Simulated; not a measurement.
# BP/GaN: band offsets and transmission through a thin layer, part 3 of 6

Aim: the band alignment of BP/GaN and what a thin layer of the second crystal passes. The lead is BP zinc blende(111) and the layer set into it GaN zinc blende(111), on a common net of side 3.217 Å (+0.0 % and +0.0 % against typed lattice constants near PBE's). Layer spacings come from each crystal relaxed along the normal on that net, and the joins take bond lengths estimated from both crystals. The first steps treat the bulk crystals alone. r2SCAN has lattice constants of its own, so the true strain differs.

r2SCAN DFT, plane waves, PAW files (the session's first sound run).

So far. Step 3 (The bulk crystal and its band edges, crystal BP zinc …): The searched edges give 1.40 eV, under the 1.45 eV of the mesh, which misses an edge. Step 5 (Band edges, crystal GaN zinc blende(111)): The searched edges give 1.97 eV, as on the mesh.

## Step 6: T(E) of the stack, stack BP 14 / GaN 4, barrier thickness 5.55 Å

This step: r2SCAN DFT, plane waves, PAW files; ballistic transmission by layer matching, the first crystal as both leads.

System of this step: BP (14) / GaN (4). The cell holds 18 atoms: 7 P, 7 B, 2 N and 2 Ga. Its edges and angles: a = 3.217 Å, b = 3.217 Å, c = 23.493 Å, α = 90.0°, β = 90.0°, γ = 120.0°. Regions: 0: BP, 14 atoms (7 P and 7 B); 1: GaN, 4 atoms (2 N and 2 Ga). The structure's axis is c.

The layer is set into the first crystal, whose middle serves as both leads. T(E) is solved over a window about the lead's gap, at the wavevectors (0, 0) and (0, 0.4141).

Contents of input.yaml:

```yaml
crystal:
  lattice:
    - [3.217, 0.0, 0.0]
    - [-1.6085, 2.786003724, 0.0]
    - [0.0, 0.0, 23.4928267186]
  atoms:
    - { symbol: P, position: [0.0, 0.0, 0.0] }
    - { symbol: B, position: [0.3333333333, 0.6666666667, 0.0277911724] }
    - { symbol: P, position: [0.3333333333, 0.6666666667, 0.1114282194] }
    - { symbol: B, position: [0.6666666667, 0.3333333333, 0.1392193918] }
    - { symbol: P, position: [0.6666666667, 0.3333333333, 0.2228564388] }
    - { symbol: B, position: [0.0, 0.0, 0.2506476112] }
    - { symbol: P, position: [0.0, 0.0, 0.3342846582] }
    - { symbol: B, position: [0.3333333333, 0.6666666667, 0.3620758306] }
    - { symbol: P, position: [0.3333333333, 0.6666666667, 0.4457128775] }
    - { symbol: B, position: [0.6666666667, 0.3333333333, 0.47350405] }
    - { symbol: P, position: [0.6666666667, 0.3333333333, 0.5571410969] }
    - { symbol: B, position: [0.0, 0.0, 0.5849322694] }
    - { symbol: P, position: [0.0, 0.0, 0.6685693163] }
    - { symbol: B, position: [0.3333333333, 0.6666666667, 0.6963604887] }
    - { symbol: "N", position: [0.3333333333, 0.6666666667, 0.7639309109] }
    - { symbol: Ga, position: [0.6666666667, 0.3333333333, 0.7909293691] }
    - { symbol: "N", position: [0.6666666667, 0.3333333333, 0.873932143] }
    - { symbol: Ga, position: [0.0, 0.0, 0.9009306012] }
kpoints:
  mp_grid: { grid: [12, 12, 1] }
scf:
  occupations: { method: fixed }
  max_iter: 120
hamiltonian:
  xc: r2scan
output:
  eigenvalues: true
  transmission:
    leads: [[6, 8]]
    kpoints: [[0.0, 0.0], [0.0, 0.4141]]
    e_range: [-1.5, 3.4]
    de: 0.06
  write_potential: true
  write_density: true
  volumetric_format: npy
```

Launch:

```console
dft run input.yaml --threads 4 --pin off --max-ram 10240MiB --backend cpu --events-out ev --progress --plain --runs-dir out
```

Numbers of over 12 decimals in the logs are rounded to 6 here.

Output:

```text
[...]
Crystal: 18 atoms, lattice volume = 210.556 Å³
Basis set: ecut = 500 eV, 5311 PW (Γ), exchange–correlation on 96×96×720 points (64 copies of the dense FFT grid, shifted against one another)
Bands: 64, of which v1, the nominal top of the filled ones, is band 46 counted from 1 (45 counted from 0)
Symmetry: 6 space group operations
[...]
k-points: 19 of 144 (time reversal used)
[...]
SCF iter   1: F=—  HF=-14769.033164 eV  |F-HF|=—  |Δ(HF+E_count)|=         —  Δρ=7.61e-3  dr2=1.74e-1  dr2_τ=1.11e0  ethr=1.77e-3  ⟨swp⟩=5.5  Hψ=4535  notcnv=0  defer=300
[...]
SCF iter   8: F=-14769.321168 eV  HF=-14769.321168 eV  |F-HF|=8.50e-9  |Δ(HF+E_count)|=   2.98e-8  Δρ=4.64e-6  dr2=4.05e-8  dr2_τ=3.26e-9  ethr=1.09e-10  ⟨swp⟩=15.5  Hψ=7385  notcnv=0
SCF 1 converged in 8 iterations: F = -14769.321168 eV  dr2 = 4.05e-8
[...]
transmission: 12 of 66 steps passed
transmission: 20 of 66 steps passed
[...]
transmission: 66 of 66 steps passed
SCF converged after 8 iterations
Free energy (F): -14769.321168 eV
[...]
Internal energy: -14769.321168 eV  (E = F + TS)
E sigma→0 (E₀):  -14769.321168 eV
Fermi energy:    9.696453 eV
[...]
--- Band table (eV; the first three rows and the last of 19) ---
  k-point 0: bands = [... 42 lower, 9.3088, 9.3088, 9.6965, 9.6965, 11.2085, 12.1413, 13.2732, 13.2732, ... 14 higher]
  k-point 1: bands = [... 42 lower, 9.0361, 9.1593, 9.2126, 9.5376, 11.5013, 12.4523, 13.0468, 13.4224, ... 14 higher]
  k-point 2: bands = [... 42 lower, 8.3106, 8.7339, 8.8425, 9.1318, 11.9712, 12.4179, 12.6593, 12.9621, ... 14 higher]
  k-point 18: bands = [... 42 lower, 6.1557, 6.1797, 6.3997, 6.7312, 12.4808, 12.6146, 12.7682, 13.4502, ... 14 higher]
--- Transmission ---
  basis      : 91 plane waves across, 33 finite elements along
  points     : 2, as listed
  energies   : 82 from -1.500000 to 3.360000 eV about the Fermi level, 0.060000 eV apart; the leads are filled to 0.735313 eV, and channels, transmission and decay are at 0.720000 eV
  crystal 0  : P1B1, at the sites [6, 8], period 2.6178 Å, over 18.32 Å; its Hamiltonian steps by up to 52.6 meV: too much for a lead, lay more layers or, if its atoms are ordered, name the step of that order
    offset         : up to 0.0000 Å between an atom of the period and one for which it stands
    channels       : 0.000000e0 a spin
    conductance    : none, the energies end too early or step too widely for 300 K: set another output.transmission.e_range or a lower de, or, where they end at an eighth of basis.ecutwfc, a higher one
    slowest decay  : 0.1470 /Å at (0.0000, 0.0000)
  junction   : crystal 0 to crystal 0, 9.82 to 30.69 Å
    transmission   : 0.000000e0 a spin
[...]
```

It took 21 s on 4 threads of Arm Neoverse V2, shared host; peak memory 1.1 GiB.

Numbers from this step:

```
free energy                                     : -14769.3212 eV
Fermi energy                                    : 9.696 eV
gap on the k-mesh                               : 1.471 eV
potential step in the lower lead                : 52.6 meV
slowest decay in the lead, at its filling level : 0.147 Å⁻¹
```

One spin. Transmission, mean over the listed wavevectors against energy, zero at the highest filled level on the SCF mesh:

energy (eV), transmission, mean over the listed wavevectors and a bar:
```
   -1.380      0.242 #################
   -1.200      0.233 #################
   -1.020      0.219 ################
   -0.780      0.186 #############
   -0.600      0.149 ###########
   -0.420      0.101 #######
   -0.180      0.032 ##
    0.000      0.000 
    0.180      0.000 
    0.420      0.000 
    0.600      0.000 
    0.780      0.000 
    1.020      0.000 
    1.200      0.000 
    1.380      0.079 ######
    1.620      0.183 #############
    1.680      0.183 #############
    1.800      0.117 ########
    1.980      0.092 #######
    2.220      0.418 ##############################
    2.400      0.332 ########################
    2.580      0.325 #######################
    2.820      0.315 #######################
    3.000      0.303 ######################
    3.180      0.279 ####################
```

Lower lead, k parallel (0, 0); values up to 1.5 1/Å, a degenerate pair printed once or twice; energies at which all values exceed this have no row. Table of Im kz of the slowest decaying states by energy, zero at the highest filled level on the SCF mesh:

```
energy (eV)  decay 1 (Å⁻¹)  decay 2 (Å⁻¹)  decay 3 (Å⁻¹)  decay 4 (Å⁻¹)
     -1.380           1.18              -              -              -
     -1.200           1.17              -              -              -
     -1.020           1.16              -              -              -
     -0.780           1.15              -              -              -
     -0.600           1.13              -              -              -
     -0.420           1.12              -              -              -
     -0.180           1.10              -              -              -
      0.000         0.0470          0.126           1.09              -
      0.180         0.0880          0.197           1.07              -
      0.420          0.120          0.252           1.05           1.48
      0.600          0.137          0.279           1.04           1.46
      0.780          0.151          0.298           1.02           1.43
      1.020          0.166          0.316          0.998           1.40
      1.200          0.174          0.324          0.981           1.38
      1.380          0.181          0.328          0.963           1.35
      1.620          0.187          0.329          0.937           1.31
      1.800          0.190          0.326          0.918           1.29
      1.980          0.192          0.320          0.897           1.26
      2.220          0.191          0.307          0.868           1.22
      2.400          0.188          0.294          0.846           1.18
      2.580          0.182          0.277          0.822           1.15
      2.820          0.171          0.246          0.789           1.10
      3.000          0.157          0.216          0.762           1.06
      3.180          0.136          0.176          0.733          0.902
```

Lower lead, k parallel (0, 0.4141); values up to 1.5 1/Å, a degenerate pair printed once or twice; energies at which all values exceed this have no row. The Im kz of the slowest decaying states by energy, zero at the highest filled level on the SCF mesh:

```
energy (eV)  decay 1 (Å⁻¹)  decay 2 (Å⁻¹)  decay 3 (Å⁻¹)  decay 4 (Å⁻¹)
     -1.380          0.154          0.239          0.293          0.924
     -1.200          0.179          0.273          0.291          0.897
     -1.020          0.198          0.288          0.300          0.869
     -0.780          0.219          0.283          0.328          0.831
     -0.600          0.232          0.277          0.345          0.800
     -0.420          0.243          0.271          0.359          0.769
     -0.180          0.255          0.260          0.374          0.725
      0.000          0.251          0.262          0.383          0.690
      0.180          0.240          0.268          0.390          0.654
      0.420          0.221          0.274          0.397          0.602
      0.600          0.204          0.277          0.400          0.560
      0.780          0.183          0.279          0.402          0.515
      1.020          0.144          0.281          0.404          0.450
      1.200         0.0967          0.280          0.394          0.403
      1.380          0.279          0.332          0.401              -
      1.620          0.231          0.276          0.398              -
      1.800          0.172          0.272          0.394              -
      1.980          0.132          0.268          0.389              -
      2.220         0.0544          0.260          0.380              -
      2.400          0.253          0.373              -              -
      2.580          0.244          0.365              -              -
      2.820          0.230          0.352              -              -
      3.000          0.218          0.340              -              -
      3.180          0.203          0.328              -              -
```

At the listed wavevectors the lead's channels close after -0.12 eV and open again at +1.38 eV (grid energies). At +1.58 eV, 0.2 eV over the upper of these grid energies, the mean transmission is 0.17, and at -0.32 eV it is 0.073. In the worse lead the potential repeats within 53 meV, which the program flags as too much for a lead, so a field runs through the lead, as a polar stacking gives, or the lead is short.

## Step 7: Transmission through the layer, stack BP 14 / GaN 6, barrier thickness 8.13 Å

System of this step: BP (14) / GaN (6). The cell holds 20 atoms: 7 P, 7 B, 3 N and 3 Ga. Cell: a = 3.217 Å, b = 3.217 Å, c = 26.143 Å, α = 93.5°, β = 86.5°, γ = 120.0°. Regions: 0: BP, 14 atoms (7 P and 7 B); 1: GaN, 6 atoms (3 N and 3 Ga). The structure's axis is c.

A thicker layer on the same net, with the same lead.

Contents of input.yaml:

```yaml
crystal:
  lattice:
    - [3.217, 0.0, 0.0]
    - [-1.6085, 2.786003724, 0.0]
    - [1.6085, -0.928667908, 26.0770666042]
  atoms:
    - { symbol: P, position: [0.0, 0.0, 0.0] }
    - { symbol: B, position: [0.3249876452, 0.6750123548, 0.0250370645] }
    - { symbol: P, position: [0.2998714427, 0.7001285573, 0.1003856718] }
    - { symbol: B, position: [0.6248590879, 0.3751409121, 0.1254227363] }
    - { symbol: P, position: [0.5997428855, 0.4002571145, 0.2007713436] }
    - { symbol: B, position: [-0.0752694694, 0.0752694694, 0.2258084081] }
    - { symbol: P, position: [-0.1003856718, 0.1003856718, 0.3011570154] }
    - { symbol: B, position: [0.2246019734, 0.7753980266, 0.3261940799] }
    - { symbol: P, position: [0.1994857709, 0.8005142291, 0.4015426872] }
    - { symbol: B, position: [0.5244734161, 0.4755265839, 0.4265797517] }
    - { symbol: P, position: [0.4993572137, 0.5006427863, 0.501928359] }
    - { symbol: B, position: [-0.1756551412, 0.1756551412, 0.5269654235] }
    - { symbol: P, position: [-0.2007713436, 0.2007713436, 0.6023140308] }
    - { symbol: B, position: [0.1242163016, 0.8757836984, 0.6273510953] }
    - { symbol: "N", position: [0.103924906, 0.896075094, 0.6882252819] }
    - { symbol: Ga, position: [0.4291506033, 0.5708493967, 0.7125481902] }
    - { symbol: "N", position: [0.404224873, 0.595775127, 0.787325381] }
    - { symbol: Ga, position: [-0.2705494298, 0.2705494298, 0.8116482893] }
    - { symbol: "N", position: [-0.2954751601, 0.2954751601, 0.8864254802] }
    - { symbol: Ga, position: [0.0297505372, 0.9702494628, 0.9107483885] }
kpoints:
  mp_grid: { grid: [12, 12, 1] }
scf:
  occupations: { method: fixed }
  max_iter: 120
hamiltonian:
  xc: r2scan
output:
  eigenvalues: true
  transmission:
    leads: [[6, 8]]
    kpoints: [[0.0, 0.0], [0.0, 0.4141]]
    e_range: [-1.5, 3.4]
    de: 0.06
  write_potential: true
  write_density: true
  volumetric_format: npy
  elf: true
```

Output:

```text
Warning: crystal.symmetry: narrowed to the stabiliser of the k-point mesh — unitary ops 6 → 2; excluded 4 operations that carry a point of the 12×12×1 mesh (shift [0, 0, 0]) off the mesh (the run samples exactly the mesh kpoints.mp_grid names, as under crystal.symmetry.detect: false, and its converged state has the mesh's symmetry, not the crystal's; ε∞, the Born charges and the force constants of a linear response (`dielectric:` by the response, `phonons.method: dfpt`) are averaged over those of the crystal's operations that the state keeps within a tolerance, where `mesh_tensors`, `unaveraged_element` or `gamma_mean_max_change_ev_ang2` stands beside them; [rest of the remark cut]
[...]
Crystal: 20 atoms, lattice volume = 233.718 Å³
Basis set: ecut = 500 eV, 5897 PW (Γ), exchange–correlation on 96×96×768 points (64 copies of the dense FFT grid, shifted against one another)
Bands: 75, of which v1, the nominal top of the filled ones, is band 55 counted from 1 (54 counted from 0)
Symmetry: 2 space group operations
k-points: 43 of 144 (time reversal used)
[...]
SCF iter   1: F=—  HF=-18945.367698 eV  |F-HF|=—  |Δ(HF+E_count)|=         —  Δρ=8.18e-3  dr2=2.03e-1  dr2_τ=1.19e0  ethr=1.77e-3  ⟨swp⟩=5.8  Hψ=11640  notcnv=0  defer=761
[...]
SCF iter   8: F=-18945.686089 eV  HF=-18945.686089 eV  |F-HF|=2.44e-8  |Δ(HF+E_count)|=   1.11e-7  Δρ=4.88e-6  dr2=4.71e-8  dr2_τ=4.40e-9  ethr=9.09e-11  ⟨swp⟩=15.7  Hψ=20014  notcnv=0
SCF 1 converged in 8 iterations: F = -18945.686089 eV  dr2 = 4.71e-8
[...]
transmission: 8 of 72 steps passed
transmission: 16 of 72 steps passed
[...]
transmission: 72 of 72 steps passed
SCF converged after 8 iterations
Free energy (F): -18945.686089 eV
[...]
Internal energy: -18945.686089 eV  (E = F + TS)
E sigma→0 (E₀):  -18945.686089 eV
Fermi energy:    9.811210 eV
[...]
--- Band table (eV; the first three rows and the last of 43) ---
  k-point 0: bands = [... 51 lower, 9.4446, 9.4446, 9.8112, 9.8112, 11.0237, 11.9534, 12.6256, 13.4151, ... 16 higher]
  k-point 1: bands = [... 51 lower, 9.1546, 9.2906, 9.3164, 9.6541, 11.3520, 12.2526, 12.9779, 13.1826, ... 16 higher]
  k-point 2: bands = [... 51 lower, 8.4377, 8.8719, 8.9798, 9.2465, 11.9775, 12.4729, 12.6421, 12.9902, ... 16 higher]
  k-point 42: bands = [... 51 lower, 7.1209, 7.5602, 7.7267, 7.9804, 11.3071, 11.4635, 11.5987, 11.8776, ... 16 higher]
--- Transmission ---
  basis      : 91 plane waves across, 36 finite elements along
  points     : 2, as listed
[...]
channels       : 0.000000e0 a spin
[...]
slowest decay  : 0.1361 /Å at (0.0000, 0.0000)
  junction   : crystal 0 to crystal 0, 9.82 to 33.27 Å
    transmission   : 0.000000e0 a spin
[...]
```

Elapsed: 55 s, on 4 threads; peak memory 1.5 GiB.

Numbers from this step:

```
free energy                      : -18945.6861 eV
Fermi energy                     : 9.811 eV
gap on the k-mesh                : 1.213 eV
potential step in the lower lead : 45.3 meV
```

One spin. Table of transmission, mean over the listed wavevectors by energy, zero at the highest filled level on the SCF mesh:

energy (eV), transmission, mean over the listed wavevectors and a bar:
```
    -1.50      0.152 ##########
    -1.38      0.146 ##########
    -1.26      0.139 #########
    -1.08      0.128 ########
    -0.96      0.118 ########
    -0.84      0.106 #######
    -0.72      0.092 ######
    -0.60      0.076 #####
    -0.42      0.050 ###
    -0.30      0.033 ##
    -0.18      0.016 #
    -0.06      0.001 
     0.00      0.000 
     0.06      0.000 
     0.18      0.000 
     0.36      0.000 
     0.48      0.000 
     0.60      0.000 
     0.72      0.000 
     0.84      0.000 
     1.02      0.000 
     1.14      0.000 
     1.26      0.000 
     1.38      0.017 #
     1.50      0.046 ###
     1.68      0.091 ######
     1.80      0.061 ####
     1.92      0.050 ###
     2.04      0.083 #####
     2.16      0.400 ###########################
     2.28      0.126 ########
     2.46      0.251 #################
     2.58      0.263 #################
     2.70      0.279 ##################
     2.82      0.297 ####################
     2.94      0.316 #####################
     3.12      0.351 #######################
     3.24      0.386 ##########################
     3.36      0.452 ##############################
```

ELF in the ca plane at fractional y = 0.201, with atoms of B and P and Ga within 0.2 Å of it. It is the smooth field of the valence electrons, not physical close to the nuclei.

Values, 5 rows by 16 columns, each cell a mean:
```
0.59 0.15 0.25 0.27 0.26 0.70 0.62 0.53 0.45 0.15 0.06 0.04 0.15 0.29 0.61 0.43
0.19 0.06 0.48 0.52 0.64 0.83 0.55 0.44 0.60 0.13 0.33 0.27 0.29 0.66 0.64 0.50
0.26 0.07 0.51 0.57 0.73 0.57 0.37 0.14 0.33 0.19 0.74 0.67 0.52 0.76 0.36 0.52
0.67 0.17 0.29 0.39 0.46 0.88 0.56 0.41 0.54 0.16 0.66 0.64 0.52 0.71 0.24 0.30
0.78 0.28 0.16 0.14 0.14 0.59 0.59 0.56 0.53 0.15 0.21 0.21 0.30 0.79 0.54 0.63
```
Columns run along c (16.0 Å, from fractional 0.00 to 0.61 of the cell), rows up along a (3.2 Å). Atoms in or near the plane, at fractional coordinates: B at (0.53, 0.82), P at (0.60, 0.80).

Valence density in the ca plane at fractional y = 0.201, with atoms of B and P and Ga within 0.2 Å of it. It is the smooth field of the valence electrons, not physical close to the nuclei.

Ten steps, logarithmic in the rise over the least value, from '0' (0 e/Å³) to '9' (22 e/Å³), each cell a mean:
```
00000000001222333222210000000001342112332110
00000000001222333102210000000013796324543100
00011100011232222222210000000013797334554100
00122211112222111222210011000002464223543100
00123321112221000112111122100001121112332100
00122221112221000111111233210011110001123211
00011110012221101122111222210011100000134321
00000000001232212222210111100001110001123311
```
Columns run along c (16.0 Å, from fractional 0.35 to 0.96 of the cell), rows up along a (3.2 Å). Atoms in or near the plane, at fractional coordinates: B at (0.53, 0.82), P at (0.60, 0.80), Ga at (0.81, 0.73).

Electrostatic potential energy in the ca plane at fractional y = 0.201, with atoms of B and P and Ga within 0.2 Å of it. With pseudopotentials it is smooth inside the atoms' cores, unlike the true potential.

Ten even steps from '0' (-43 eV) to '9' (12 eV), each cell a mean:
```
99999999999400584001699999999997656899887899
99999999999400483000589999999986555686348999
99999999999755786102699999999986555684016999
99998899998889998767899999999997555787348999
99988789987789999999999998899999877899888899
99998889987789999999899988889999999999876689
99999999998889999988999988899999999999865579
99999999999866898556899999999999888999866679
```
Columns run along c (16.0 Å, from fractional 0.35 to 0.96 of the cell; values clipped at the 3rd and 97th percentile), rows up along a (3.2 Å). Atoms in or near the plane, at fractional coordinates: B at (0.53, 0.82), P at (0.60, 0.80), Ga at (0.81, 0.73).

At the listed wavevectors the lead's channels close after -0.06 eV and open again at +1.38 eV (grid energies). At +1.58 eV, 0.2 eV over the upper of these grid energies, the mean transmission is 0.071, and at -0.26 eV it is 0.027. In the worse lead the potential repeats within 45 meV, which the program flags as too much for a lead, so a field runs through the lead, as a polar stacking gives, or the lead is short.

[end of part 3 of 6]

[Logs are printed without paths, hosts, clocks, repeated set-up lines and the standing remarks that a program may print on its own settings, such as how far it seeks lower states.]

[Hosts, paths, dates, database ids (printed as entryN), source tags and the programs' standing remarks are cut or masked in the printed files.]
